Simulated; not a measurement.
# The stack of 2H-WSSe under blue phosphorene, upper layer turned by 180° between two gates, part 2 of 2

Aim: screening and gap of the neutral stack of 2H-WSSe under blue phosphorene, upper layer turned by 180° between oppositely charged gates.

Plane-wave DFT, PBE-D3(BJ), built-in PAW.

So far, gap along the path (eV): step 3 (gated layer, displacement field 0) 1.07; step 4 (displacement field 0.543 V/nm) 1.09; step 5 (displacement field 1.09 V/nm) 1.11; step 6 (displacement field 2.17 V/nm) 1.15; step 7 (displacement field 4.34 V/nm) 1.17.

## Step 8: The series together

This step: plane-wave DFT, PBE-D3(BJ), built-in PAW; response to a displacement field between two gates.

The potential behind each gate is read from every run and counted from the uncharged case.

Numbers from this step:

* electrostatic distance between the gates: 8.367 Å
* geometric distance between the gates: 17.53 Å

Electron's potential behind the upper gate less behind the lower, less the value without field. Step of the electron's potential energy between the gates against displacement field D/eps0:

```
displacement field D/eps0 (V/nm)  step of the electron's potential energy between the gates (eV)
                            0.00                                                               0
                            0.54                                                           0.455
                            1.09                                                           0.910
                            2.17                                                            1.82
                            4.34                                                            3.63
```

The smaller of the gaps on the path and on the k-mesh, counted as 0 under 0.03 eV. The gap by displacement field D/eps0:

```
displacement field D/eps0 (V/nm)  gap (eV)
                            0.00      1.07
                            0.54      1.09
                            1.09      1.11
                            2.17      1.15
                            4.34      1.17
```

By hand: 4.34 V/nm over the 17.53 Å between the sheets would give 7.61 V in vacuum; the run has 3.63 V, as over 8.37 Å.

## Step 9: A changed input

This step: plane-wave DFT, PBE-D3(BJ), built-in PAW, but for the change named below.

A run with a changed input: it repeats the earlier run at 0.543 V/nm with hamiltonian.pseudopotentials to kind: paw, source: dft.

Contents of input.yaml:

```yaml
crystal:
  lattice:
    - [3.2350368423, 0.0, 0.0]
    - [-1.6175184211, 2.8016240876, 0.0]
    - [0.0, 0.0, 45.4265331153]
  atoms:
    - { symbol: Se, position: [0.3333333333, 0.6666666667, 0.417157082] }
    - { symbol: W, position: [0.0, 0.0, 0.4548829214] }
    - { symbol: S, position: [0.3333333333, 0.6666666667, 0.4886674646] }
    - { symbol: P, position: [0.6666666667, 0.3333333333, 0.5554049992] }
    - { symbol: P, position: [0.0, 0.0, 0.582842918] }
  periodic: [true, true, false]
  symmetry: { detect: true }
kpoints:
  mp_grid: { grid: [54, 54, 1] }
  band_path:
    path: [[0, 0, 0], [0.5, 0, 0], [0.33333333, 0.33333333, 0], [0, 0, 0]]
    npoints: 16
hamiltonian:
  xc: pbe
  dispersion: d3bj
  pseudopotentials: { kind: paw, source: dft }
scf:
  occupations: { method: fermi_dirac, width: 0.02585 }
  convergence: { dr2_threshold: 1.0e-10 }
output:
  forces: true
  eigenvalues: true
  write_potential: true
  write_density: true
  volumetric_format: npy
external_charges:
  - { charge: 0, barrier: 10, axis: 3, height: 29.977, sigma: 0.25 }
  - { charge: -0.002719, axis: 3, height: 31.477, sigma: 0.5 }
  - { charge: 0, barrier: 10, axis: 3, height: 15.45, sigma: 0.25 }
  - { charge: 0.002719, axis: 3, height: 13.95, sigma: 0.5 }
```

Run with:

```sh
dft run input.yaml --threads 4 --pin off --max-ram 6144MiB --backend cpu --events-out ev --progress --plain --runs-dir out
```

The job ended after 11 min (4 threads of Arm Neoverse V2, shared host; peak memory 5.2 GiB; 43 min of CPU time).

```
                                                                                quantity  this run  earlier run  difference
                                                                 gap along the path (eV)     1.092        1.091      7.1e-4
                                                 smallest direct gap along the path (eV)     1.690        1.690     -1.1e-4
                                                                  gap on the k-mesh (eV)     1.092        1.092      7.2e-4
potential beyond the upper barrier and gate, less the barrier, from the Fermi level (eV)     4.920        4.920     -4.6e-4
```

Nothing in the table moves by 0.01 in its unit. The run took 17 SCF cycles against 14.

The change did no harm here.

## Step 10: A changed input

This step: plane-wave DFT, PBE-D3(BJ), built-in PAW.

Another changed input: it repeats the earlier run at 0.543 V/nm with scf.n_extra_bands to 8, scf.occupations.method from fermi_dirac to gaussian and scf.occupations.width from 0.02585 to 0.1.

input.yaml: that of step 9 with these lines changed.

```diff
@@ -21,6 +21,6 @@
   dispersion: d3bj
-  pseudopotentials: { kind: paw, source: dft }
 scf:
-  occupations: { method: fermi_dirac, width: 0.02585 }
+  occupations: { method: gaussian, width: 0.1 }
   convergence: { dr2_threshold: 1.0e-10 }
+  n_extra_bands: 8
 output:
```

Run time: 2.7 min. Hardware: 4 threads; peak memory 2.6 GiB.

This step gave:

* gap on the k-mesh: 1.092 eV
* gap along the path: 1.091 eV
* smallest direct gap along the path: 1.690 eV
* gap, the smaller of path and mesh: 1.091 eV
* potential beyond the upper barrier and gate, less the barrier, from the Fermi level: 4.918 eV

Electronic bands along the path, in eV, zero at the Fermi level of the run, which the smearing sets inside the gap:

```
  point  band 20  band 21  band 22  band 23  band 24  band 25  band 26  band 27
      Γ    -1.96    -1.40    -1.40    -0.54     1.91     1.91     2.18     2.18
halfway    -2.81    -2.59    -1.97    -1.24     0.86     1.20     1.51     2.20
      M    -3.42    -2.68    -2.01    -1.87     0.67     1.68     1.76     2.07
halfway    -3.73    -3.30    -2.66    -1.35     1.31     1.49     2.28     2.59
      K    -3.43    -3.23    -3.16    -1.00     0.69     0.74     2.04     2.81
halfway    -3.09    -2.49    -1.79    -1.34     0.86     1.57     1.89     2.41
      Γ    -1.96    -1.40    -1.40    -0.54     1.91     1.91     2.18     2.18
```

```
                                                                                quantity  this run  earlier run  difference
                                                                 gap along the path (eV)     1.091        1.091      1.0e-6
                                                 smallest direct gap along the path (eV)     1.690        1.690      2.0e-6
                                                                  gap on the k-mesh (eV)     1.092        1.092      5.7e-7
potential beyond the upper barrier and gate, less the barrier, from the Fermi level (eV)     4.918        4.920     -0.0024
```

Nothing in the table moves by 0.01 in its unit.

## Step 11: Summary of results

```yaml
gap_with_uncharged_gates: 1.07 eV
electrostatic_distance_between_the_gates: 8.37 Å
geometric_distance_between_the_gates: 17.5 Å
gap_at_4p34_v_nm: 1.17 eV
```

**Reading.** The gap goes from 1.07 to 1.17 eV at 4.3 V/nm. The layers screen the field: the voltage is that of a vacuum gap 9.2 Å narrower than the real distance. The gates are charged sheets behind model barriers, not atoms. Gaps are the smaller of those on the path and on the mesh; band edges between these points would make them smaller still. Spin-orbit coupling is left out, which matters for the bands of elements this heavy.

[Logs are printed without paths, hosts, clocks, repeated set-up lines and the standing remarks that a program may print on its own settings, such as how far it seeks lower states.]

[Hosts, paths, dates, database ids (printed as entryN), source tags and the programs' standing remarks are cut or masked in the printed files.]

[Maps of the electrostatic potential energy from the program leave out the sawtooth potential of an applied field or a dipole correction, so their vacuum need not be flat; planar profiles and work functions include it.]
